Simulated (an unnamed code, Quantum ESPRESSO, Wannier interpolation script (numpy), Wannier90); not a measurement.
# 2H MoClBr monolayer: anisotropy of the anomalous Hall effect

The moments of 2H MoClBr monolayer are set along different axes. Does the Hall vector follow them, and does its size change?

Method: PBE with U = 1 eV on Mo, plane waves, spinors with spin–orbit coupling; Wannier interpolation on the unnamed code's states.

## 1. The structure

The cell holds 3 atoms: 1 Mo, 1 Cl and 1 Br. Cell: a = 3.376 Å, b = 3.376 Å, c = 16.430 Å, α = 90.0°, β = 90.0°, γ = 120.0°. own sheet built from covalent radii, 13 A of vacuum; start for a relaxation. Vacuum lies along c.

 

## 2. Coarse relaxation

The built sheet is only a guess, so atoms and in-plane cell are relaxed first, cheaply: no spin–orbit coupling and a coarse mesh. The height of the cell is held.

input.yaml

```yaml
crystal:
  lattice:
    - [3.3761, 0.0, 0.0]
    - [-1.68805, 2.923788, 0.0]
    - [0.0, 0.0, 16.43]
  atoms:
    - { symbol: Mo, position: [0.0, 0.0, 0.50542513], spin: 2.0 }
    - { symbol: Cl, position: [0.33333333, 0.66666667, 0.60155846] }
    - { symbol: Br, position: [0.33333333, 0.66666667, 0.39301641] }
magnetization:
  spin_polarized: true
kpoints:
  mp_grid: { grid: [6, 6, 1] }
scf:
  occupations: { method: fermi_dirac, width: 0.05 }
  max_iter: 100
hamiltonian:
  xc: pbe
  hubbard: { sites: [{ species: Mo, l: d, u_eff: 1.0 }] }
relax:
  adjacent_minimum: "off"
  f_tol: 0.05
  max_steps: 40
  cell: { fix: [c, alpha, beta] }
```

Launch:

```console
$ dft run input.yaml --threads 4 --pin off --max-ram 10240MiB --backend cpu --events-out ev --progress --plain --runs-dir out
```

Numbers of over 12 decimals in the logs are rounded to 6 here.

Output:

```text
Mo: projections on atomic orbitals take those of the free atom [Ar 3d10] 4s2 4p6 4d5 5s1, of charge +0.00 (hamiltonian.pseudopotentials.projection_atoms); the dataset's partial waves leave at most 6.0e-6 of an orbital's norm unspanned inside its sphere
[...]
cell:  # Å, volume = 172.5324 Å³
    - [3.482180, 0.0, 0]
    - [-1.741090, 3.015656, 0]
    - [0, 0, 16.43]
  atoms:
    - { symbol: Mo, position: [-3.7007434016308455e-17, -2.467162295326584e-17, 0.508324] }
    - { symbol: Cl, position: [0.333333, 0.666667, 0.597268] }
    - { symbol: Br, position: [0.333333, 0.666667, 0.394408] }
[key lines of the parts left out:]
SCF converged after 9 iterations
Magnetization: 1.9999 μB (15.0000 up, 13.0000 down)
Free energy (F): -8817.898289 eV
Fermi energy:    1.385700 eV
P = ⅓ Tr σ = 0.0212 GPa (0.212 kbar)
```

Wall time 11 s (4 threads of Arm Neoverse V1, shared host); peak memory 0.48 GiB.

Relaxation path:

| step | energy less that of the first step (eV) | largest force component (eV/Å) | pressure (GPa) | volume (Å³) |
| --- | --- | --- | --- | --- |
| 1 | 0.0000 | 0.0975 | 0.92 | 162.18 |
| 2 | -0.0407 | 0.2897 | -0.04 | 172.81 |
| 3 | -0.0393 | 0.2833 | -0.58 | 173.23 |
| 4 | -0.0481 | 0.0997 | -0.04 | 172.75 |
| 5 | -0.0490 | 0.0117 | 0.02 | 172.53 |
| 6* | -0.0494 | 0.0116 | 0.02 | 172.53 |

Relaxation steps marked * repeat the geometry before them on a plane-wave basis chosen anew for their cell, so energy and pressure can jump there. Relaxation step 3 was tried and not accepted.

Forces are held to the 6 operations that the run works with; a distortion that breaks them can't arise in this run.

| cell as run | before | after | change |
| --- | --- | --- | --- |
| a (Å) | 3.376 | 3.482 | +3.1 % |
| b (Å) | 3.376 | 3.482 | +3.1 % |

The atoms that moved most (Å, along periodic axes as changes of fractional coordinates times the final cell, across vacuum about the mean position):

| atom | dx | dy | dz | length |
| --- | --- | --- | --- | --- |
| Cl2 | 0.000 | 0.000 | -0.070 | 0.070 |
| Mo1 | 0.000 | 0.000 | 0.048 | 0.048 |
| Br3 | 0.000 | 0.000 | 0.023 | 0.023 |

Final coordinates:

```cif
data_structure
_symmetry_space_group_name_H-M 'P 1'
_symmetry_Int_Tables_number 1
_cell_length_a 3.4822
_cell_length_b 3.4822
_cell_length_c 16.4300
_cell_angle_alpha 90.000
_cell_angle_beta 90.000
_cell_angle_gamma 120.000
_cell_volume 172.53
loop_
_atom_site_label
_atom_site_type_symbol
_atom_site_fract_x
_atom_site_fract_y
_atom_site_fract_z
_atom_site_occupancy
Mo1 Mo 0.00000 0.00000 0.50832 1
Cl2 Cl 0.33333 0.66667 0.59727 1
Br3 Br 0.33333 0.66667 0.39441 1
```

## 3. Relaxation

A finer mesh and a tighter force limit carry the relaxation on; a new start also renews the basis for the changed cell.

input.yaml, the sections that differ from step 2:

```yaml
crystal:
  lattice:
    - [3.4821796799, 0.0, 0.0]
    - [-1.74108984, 3.0156560634, 0.0]
    - [0.0, 0.0, 16.43]
  atoms:
    - { symbol: Mo, position: [0.0, 0.0, 0.5083238346], spin: 2.0 }
    - { symbol: Cl, position: [0.3333333333, 0.6666666667, 0.5972680444] }
    - { symbol: Br, position: [0.3333333333, 0.6666666667, 0.394408121] }
kpoints:
  mp_grid: { grid: [8, 8, 1] }
relax:
  adjacent_minimum: "off"
  f_tol: 0.01
  max_steps: 60
  cell: { fix: [c, alpha, beta] }
# magnetization, scf, hamiltonian: as in step 2
```

Output:

```text
[...]
Crystal: 3 atoms, lattice volume = 172.532 Å³
Basis set: ecut = 420 eV, 3361 PW (Γ), exchange–correlation on 48×48×240 points (8 copies of the dense FFT grid, shifted against one another)
Bands: 19, of which v1, the nominal top of the filled ones, is band 14 counted from 1 (13 counted from 0)
Symmetry: 6 space group operations
[...]
--- Relaxed structure (3 steps of the walk, 3 accepted, 1 SCFs on fresh bases) ---
[...]
cell:  # Å, volume = 172.6353 Å³
    - [3.483218, 2.8876227768316183e-11, 0]
    - [-1.741609, 3.016555, 0]
    - [0, 0, 16.43]
  atoms:
    - { symbol: Mo, position: [0, -3.701783247055186e-17, 0.508427] }
    - { symbol: Cl, position: [0.333333, 0.666667, 0.597324] }
    - { symbol: Br, position: [0.333333, 0.666667, 0.394249] }
[key lines of the parts left out:]
SCF converged after 9 iterations
Magnetization: 2.0000 μB (15.0000 up, 13.0000 down)
Free energy (F): -8817.898323 eV
Fermi energy:    1.352370 eV
P = ⅓ Tr σ = -0.0051 GPa (-0.051 kbar)
```

The job ended after 9.8 s (4 threads; peak memory 0.49 GiB).

Little changed from the start: no atom moved by 0.005 Å and no cell edge by 0.1 %.

The relaxations use PAW potentials, the runs below norm-conserving ones.

## 4. SCF on spinors, the unnamed code

Without spin–orbit coupling the anomalous Hall conductivity of a collinear magnet vanishes, so the run uses two-component states. It also sets the energy scale for the windows of the Wannier step. With the coupling on, the direction of the moments lowers the symmetry and decides which components may be finite. A path through the zone is solved too, as a test for the model.

Starting order: parallel moments, majority spin along (0.00, 0.00, 1.00).

input.yaml

```yaml
crystal:
  lattice:
    - [3.4832182249, 0.0, 0.0]
    - [-1.7416091125, 3.0165554697, 0.0]
    - [0.0, 0.0, 16.43]
  atoms:
    - { symbol: Mo, position: [0.0, 0.0, 0.5084269796], spin: 2.0, spin_axis: [0.0, 0.0, 1.0] }
    - { symbol: Cl, position: [0.3333333333, 0.6666666667, 0.597323825] }
    - { symbol: Br, position: [0.3333333333, 0.6666666667, 0.3942491954] }
kpoints:
  mp_grid: { grid: [7, 7, 1] }
  band_path:
    path:
      - [0.0, 0.0, 0.0]
      - [0.5, 0.0, 0.0]
      - [0.3333333333, 0.3333333333, 0.0]
      - [0.0, 0.0, 0.0]
    npoints: 15
scf:
  occupations: { method: fermi_dirac, width: 0.05 }
  n_extra_bands: 10
  max_iter: 120
hamiltonian:
  xc: pbe
  pseudopotentials: { kind: nc_fr }
  hubbard: { sites: [{ species: Mo, l: d, u_eff: 1.0 }] }
magnetization:
  noncollinear: true
  spin_orbit: true
basis:
  ecutwfc: 870.0
output:
  write_bands: true
  eigenvalues: true
checkpoint:
  write: ck
```

Output:

```text
Warning: basis.ecutwfc = 870 eV is below the records' recommended 1088.45545 eV, and the density's cutoff is lower with it unless basis.ecutrho_ratio is high enough to keep the records' density cutoff: compare with a run at a higher cutoff
[...]
Crystal: 3 atoms, lattice volume = 172.635 Å³
Basis set: ecut = 870 eV, 10129 PW (Γ)
[...]
k-point 0: bands = [... 24 lower, -0.8052, 0.5117, 0.6507, 0.6523, 1.4605, 1.4927, 2.0417, 2.0877, ... 6 higher]
  k-point 1: bands = [... 24 lower, -1.0304, 0.3803, 0.4903, 0.5609, 1.5019, 1.7034, 1.9074, 2.1362, ... 6 higher]
  k-point 2: bands = [... 24 lower, -1.3871, 0.1313, 0.4937, 0.5916, 1.7995, 1.9979, 2.1278, 2.4095, ... 6 higher]
  k-point 11: bands = [... 24 lower, -1.0279, 0.2939, 0.6860, 1.2947, 2.0014, 2.0602, 2.5647, 2.9252, ... 6 higher]
Occupation matrices written to <dir>
[key lines of the parts left out:]
SCF converged after 21 iterations
Magnetization: |M| = 1.9924 μB,  M = (+0.0000, -0.0000, +1.9924) μB
Free energy (F): -2785.813306 eV
Fermi energy:    1.371128 eV
```

Wall time 67 s (4 threads); peak memory 2.2 GiB; 4.3 min of CPU time.

Numbers from this step:

```
Fermi energy                      : 1.371 eV
gap, the smaller of mesh and path : 0.129 eV
magnetization                     : 1.992 μB
```

The run ends ferromagnetic, in the typed pattern.

The cutoff lies under the one recommended for these potentials, to save time; total energies need not be converged at it.

## 5. Topological invariants

The run restarts from the converged density, follows the filled states over planes of the zone, and reads parities where the symmetry of the state allows it.

input.yaml, the sections that differ from step 4:

```yaml
kpoints:
  mp_grid: { grid: [7, 7, 1] }
checkpoint:
  read: ck
output:
  topological_invariants: true
# crystal, scf, hamiltonian, magnetization, basis: as in step 4
```

Output:

```text
[...]
Crystal: 3 atoms, lattice volume = 172.635 Å³
Basis set: ecut = 870 eV, 10129 PW (Γ)
Bands: 38, of which v1, the nominal top of the filled ones, is band 28 counted from 1 (27 counted from 0)
Symmetry: 3 space group operations + 3 with time reversal
[...]
k-points: 12 of 49 (time reversal used)
[...]
the run has no time-reversal symmetry; each plane has a Chern number C
  bands 28 and 29 are separated throughout the plane, as estimated from the states at the SCF's k-points
  smallest direct gap kept (no minimum is searched for): 0.4404 eV, known to 9.9e-4 eV, at k = (0.6681, 0.6681, 0.0000) in reciprocal vectors
  plane       C
  k3 = 0      0
[key lines of the parts left out:]
Converged-ψ floor refinement (derivative, response, wavefunction or occupation consumer): ⟨swp⟩=9.8  Hψ=2328  notcnv=0
SCF converged after 3 iterations
Magnetization: |M| = 1.9924 μB,  M = (+0.0000, -0.0000, +1.9924) μB
Free energy (F): -2785.813306 eV
Fermi energy:    1.371199 eV
```

Wall time 66 s (4 threads); peak memory 1.9 GiB; 4 min of CPU time.

Planes of the zone:

| normal | place | result |
| --- | --- | --- |
| b3 | centre | Chern number 0 |

All planes carry Chern number 0, so the filled bands give no quantised Hall current.

## 6. Wannier functions

Hall sums need up to millions of k-points, far too many to solve directly. Wannier functions carry the Hamiltonian from a coarse mesh to any point. States in the frozen window are kept exactly on the mesh, and the wide outer window gives the s and p orbitals states to project on.

Trial orbitals: Mo 5s, Mo 4d, Cl 3s, Cl 3p, Br 4s and Br 4p (28 spinor functions). The windows are counted from 1.40 eV, midway between the highest filled and the lowest empty state of the run before: outer to 10.0 eV above it, frozen to 1.6 eV.

input.yaml, the sections that differ from step 5:

```yaml
checkpoint:
  read: ck
  post_process_only: true
output:
  wannier:
    kmesh: [5, 5, 1]
    projections:
      - { species: Mo, l: s, shell: 5 }
      - { species: Mo, l: d, shell: 4 }
      - { species: Cl, l: s, shell: 3 }
      - { species: Cl, l: p, shell: 3 }
      - { species: Br, l: s, shell: 4 }
      - { species: Br, l: p, shell: 4 }
    seedname: w
    disentanglement:
      window: [-16.93, 11.42]
      frozen_window: [-16.93, 3.01]
      conv_tol: 1.0e-07
      mix: 1.0
    minimise: true
    conv_tol: 1.0e-05
    max_iter: 1500
    write_tb: true
    ahc: { kmesh: [15, 15, 1], sigma_tolerance_s_per_cm: 25.0 }
# crystal, kpoints, scf, hamiltonian, magnetization, basis: as in step 5
```

Output:

```text
[...]
davidson cushion auto → off  (block headroom 10 ≥ Hubbard manifold empty extent 5; pin scf.eigensolver.cushion to override)
Crystal: 3 atoms, lattice volume = 172.635 Å³
Basis set: ecut = 870 eV, 10129 PW (Γ)
Bands: 38, of which v1, the nominal top of the filled ones, is band 28 counted from 1 (27 counted from 0)
Symmetry: 3 space group operations + 3 with time reversal
[...]
WARN: <dir> 248 periodic images of 248 elements of H(R) lie 4.88e-4 to 1.95e-3 Å beyond their element's nearest image, near the 9.77e-4 Å window within which an element is shared among its images; whether they share it moves the interpolated H(k) by 1.7e-2 eV (Frobenius norm, root mean square over the Brillouin zone); at the model's own mesh points H(k) does not change
[key lines of the parts left out:]
Magnetization: |M| = 1.9924 μB,  M = (+0.0000, -0.0000, +1.9924) μB
Free energy (F): -2785.813306 eV
Fermi energy:    1.371128 eV
```

The job ended after 2.7 min (4 threads; peak memory 1.9 GiB; 10 min of CPU time).

This step gave:

```yaml
gauge_invariant_spread: 30.82 Å²
total_spread: 35.67 Å²
line_searches_of_the_spread: 187
subspace_iterations: 89
mean_miss_of_frozen_states_between_mesh_points: 0.002137 eV
```

The run warns that some states missed the solver's threshold; the test on the path below shows whether that reached the model.

## 7. Berry-phase sums

Now the model is summed over the zone. Several meshes show the convergence; the finer ones use the symmetry of the state to skip equivalent points.

A script picks the subspace from the projections, lowers the spread by a short descent, and takes spin and orbital operators from the orthonormalised projections. Pairs of states closer than 0.02 eV are damped in the spin and orbital sums (the key broadening serves the optics alone). Meshes are rounded to multiples of the Wannier mesh, and the results are averaged over the point group, which imposes its zeros and equalities. The tops of the windows are set anew from the energies on the Wannier mesh. The cell holds 16.4 Å along the normal, vacuum included. Logs give S/cm of that cell; tables and results give the sheet's conductance, and components with a current or field along the normal have no meaning. The axis is that of the majority spin, which the programs print as a positive magnetization.

berry.in

```
seed = w
model = projections
fermi_energy = 1.39598
temperature = 300
threads = 4
moments = 0.000 -0.000 1.361  0.000 0.000 0.063  0.000 -0.000 0.108
meshes = 55 55 1  115 115 1  175 175 1
reduce_mesh = true
outer_window = -16.93 11.21
frozen_window = -16.93 3.26
subspace_iterations = 15
spread_steps = 150
start = atomic
broadening = 0.2
plane = -0.5 -0.5 -0.0  1 0 0  0 1 0
plane_points = 61
tight_binding_limit = true
bands_file = bands.tsv
path = 0 0 0  0.5 0 0  0.33333333 0.33333333 -0  0 0 0
check_window = 1.56
```

Launch:

```console
$ python berry.py berry.in
```

Output:

```text
Wannier interpolation of Berry-phase quantities

 bands 58, functions 28, k-points 25 (5 5 1), neighbours 8
 states in the outer window: 46 to 49; frozen: 25 to 27
 subspace: Omega_I = 33.8434 A^2 after 15 iterations; least singular value of the projections 3.20e-01; spread descent 150 steps; share on the trial orbitals 0.9845
 total spread 39.7780 A^2
   n      centre (A)                     spread (A^2)
   1    0.0008    0.0811    8.2791     2.5483
   2   -0.0005    0.0358    8.0413     3.4924
   3    0.0003    0.0002    8.3622     1.4615
   4    0.0000   -0.1319    8.3544     1.8230
   5   -0.0003    0.0033    8.3341     1.3806
   6    0.0003    0.0020    8.3290     1.5180
[...]
sums are averaged over 6 operations of the point group (3 with time reversal)

 bands on the path within 1.56 eV of the Fermi level: miss against the run's own, r.m.s. 13.6 meV, largest 70 meV (704 levels)
 model ready after 3 s

 anomalous Hall conductivity at the Fermi level (S/cm)
   mesh            T = 0: yz          zx          xy    |  T: yz          zx          xy       seconds   points summed
   55   55    1          0.0         0.0        -5.5  |         0.0         0.0       -16.2       1.2      3025
  115  115    1          0.0         0.0        -6.3  |         0.0         0.0       -16.7       1.0      2500
  175  175    1          0.0         0.0        -6.4  |         0.0         0.0       -16.7       2.2      5550
 mesh 55 55 1: spin Hall z:xy x:yz y:zx       5.4      -2.2      -1.2; orbital     172.2     -71.0      58.6; Nernst   0.000   0.000   0.260
 mesh 115 115 1: spin Hall z:xy x:yz y:zx       5.0      -2.2      -1.1; orbital     172.9     -70.9      60.1; Nernst   0.000   0.000   0.256
 mesh 175 175 1: spin Hall z:xy x:yz y:zx       5.0      -2.2      -1.1; orbital     173.0     -70.9      60.0; Nernst   0.000   0.000   0.258
 without the off-diagonal position elements, mesh 115 115 1, at T:         0.0         0.0       -15.9
 largest part removed by the averaging on the shifted mesh 55 55 1 (noise of model and mesh): ahc 0, shc 0, ohc 5

 at the Fermi level, T = 300 K: states below 19.997, density of states 0.345 /eV a cell
 anomalous Nernst conductivity yz zx xy (A/(m K)):     0.000     0.000     0.258
 plasma energies xx yy zz (eV):    0.274    0.274    0.000
 spin moment of the model (muB):    0.000    0.000    1.990
 orbital moment about the atoms (muB):   0.0000   0.0000  -0.0458
 spin Hall conductivity ((hbar/e) S/cm); rows current, columns field
   x        -5.1        0.0        0.0
             0.0        5.1       -2.2
             0.0        1.1        0.0
   y         0.0        5.1        2.2
             5.1        0.0        0.0
            -1.1        0.0        0.0
   z         0.0        5.0        0.0
            -5.0        0.0        0.0
             0.0        0.0        0.0
 orbital (atom-centred) Hall conductivity ((hbar/e) S/cm); rows current, columns field
   x       -74.0        0.0        0.0
             0.0       74.0      -70.9
             0.0      -60.0        0.0
   y         0.0       74.0       70.9
            74.0        0.0        0.0
            60.0        0.0        0.0
   z         0.0      173.0        0.0
          -173.0        0.0        0.0
             0.0        0.0        0.0
 Berry curvature dipole D_ab:   0.0000   0.0001   0.0000  -0.0001   0.0000   0.0000   0.0000   0.0000   0.0000

[...]
curvature map on 61 x 61 points: largest |Omega| x y z (A^2)        0.7        0.7       19.2

 done after 10 s
```

It took 11 s on 4 threads; peak memory 0.13 GiB.

The coarse mesh showed a gap, so the Fermi energy was left as typed; on the dense mesh the bands cross it and the electron count is off, so these sums are not taken as properties.

Read from the output:

- least singular value of the projections: 0.3200
- miss along the path near the Fermi energy, r.m.s.: 0.01364 eV
- miss along the path near the Fermi energy, largest: 0.07020 eV

## 8. The state with spin–orbit coupling, the unnamed code

The moments are set along another axis, and the chain is run anew.

Starting order: parallel moments, majority spin along (1.00, 0.00, 0.00).

input.yaml, the sections that differ from step 6:

```yaml
crystal:
  lattice:
    - [3.4832182249, 0.0, 0.0]
    - [-1.7416091125, 3.0165554697, 0.0]
    - [0.0, 0.0, 16.43]
  atoms:
    - { symbol: Mo, position: [0.0, 0.0, 0.5084269796], spin: 2.0, spin_axis: [1.0, 0.0, 0.0] }
    - { symbol: Cl, position: [0.3333333333, 0.6666666667, 0.597323825] }
    - { symbol: Br, position: [0.3333333333, 0.6666666667, 0.3942491954] }
kpoints:
  mp_grid: { grid: [7, 7, 1] }
  band_path:
    path:
      - [0.0, 0.0, 0.0]
      - [0.5, 0.0, 0.0]
      - [0.3333333333, 0.3333333333, 0.0]
      - [0.0, 0.0, 0.0]
    npoints: 15
output:
  write_bands: true
  eigenvalues: true
checkpoint:
  write: ck
# scf, hamiltonian, magnetization, basis: as in step 6
```

Launch:

```console
$ dft run input.yaml --threads 4 --pin off --max-ram 10240MiB --backend cpu --events-out ev --progress --plain --runs-dir out
```

Output:

```text
[...]
Crystal: 3 atoms, lattice volume = 172.635 Å³
Basis set: ecut = 870 eV, 10129 PW (Γ)
Bands: 38, of which v1, the nominal top of the filled ones, is band 28 counted from 1 (27 counted from 0)
Symmetry: 2 space group operations
[...]
k-points: 28 of 49
Projection manifold: j_resolved (fully-relativistic pseudo-atomic orbitals)
[...]
k-point 0: bands = [... 24 lower, -0.8051, 0.5844, 0.5872, 0.6477, 1.4729, 1.4751, 2.0818, 2.0823, ... 6 higher]
  k-point 1: bands = [... 24 lower, -1.0241, 0.3796, 0.4812, 0.5578, 1.5430, 1.7144, 1.9474, 2.1601, ... 6 higher]
  k-point 2: bands = [... 24 lower, -1.3828, 0.1301, 0.4616, 0.5824, 1.8638, 2.0484, 2.1402, 2.4319, ... 6 higher]
  k-point 27: bands = [... 24 lower, -1.3402, 0.2109, 0.5057, 0.8607, 2.0178, 2.1203, 2.3101, 2.6861, ... 6 higher]
Occupation matrices written to <dir>
[key lines of the parts left out:]
SCF converged after 21 iterations
Magnetization: |M| = 1.9901 μB,  M = (+1.9901, +0.0000, -0.0000) μB
Free energy (F): -2785.813794 eV
Fermi energy:    1.359553 eV
```

Wall time 1.8 min (4 threads); peak memory 2.4 GiB.

This step gave:

```yaml
fermi_energy: 1.360 eV
gap_the_smaller_of_mesh_and_path: 0.086 eV
magnetization: 1.990 μB
```

The run ends ferromagnetic, in the typed pattern.

(Part 1 of 2 ends here.)

[Logs and program files are shortened in this print: banners, set-up blocks, solver, clock and traceback lines can be left out without a mark of their own.]

[Logs are printed without paths, hosts, clocks, repeated set-up lines and the standing remarks that a program may print on its own settings, such as how far it seeks lower states.]

[Hosts, paths, dates, database ids (printed as entryN), source tags and the programs' standing remarks are cut or masked in the printed files.]

[Where a cell is said to come from a database of computed structures, the database is the Materials Project.]

[Lattice constants of own cells that a recipe calls measured were typed without a cited source.]

[This study's Quantum ESPRESSO runs used version 7.5.]
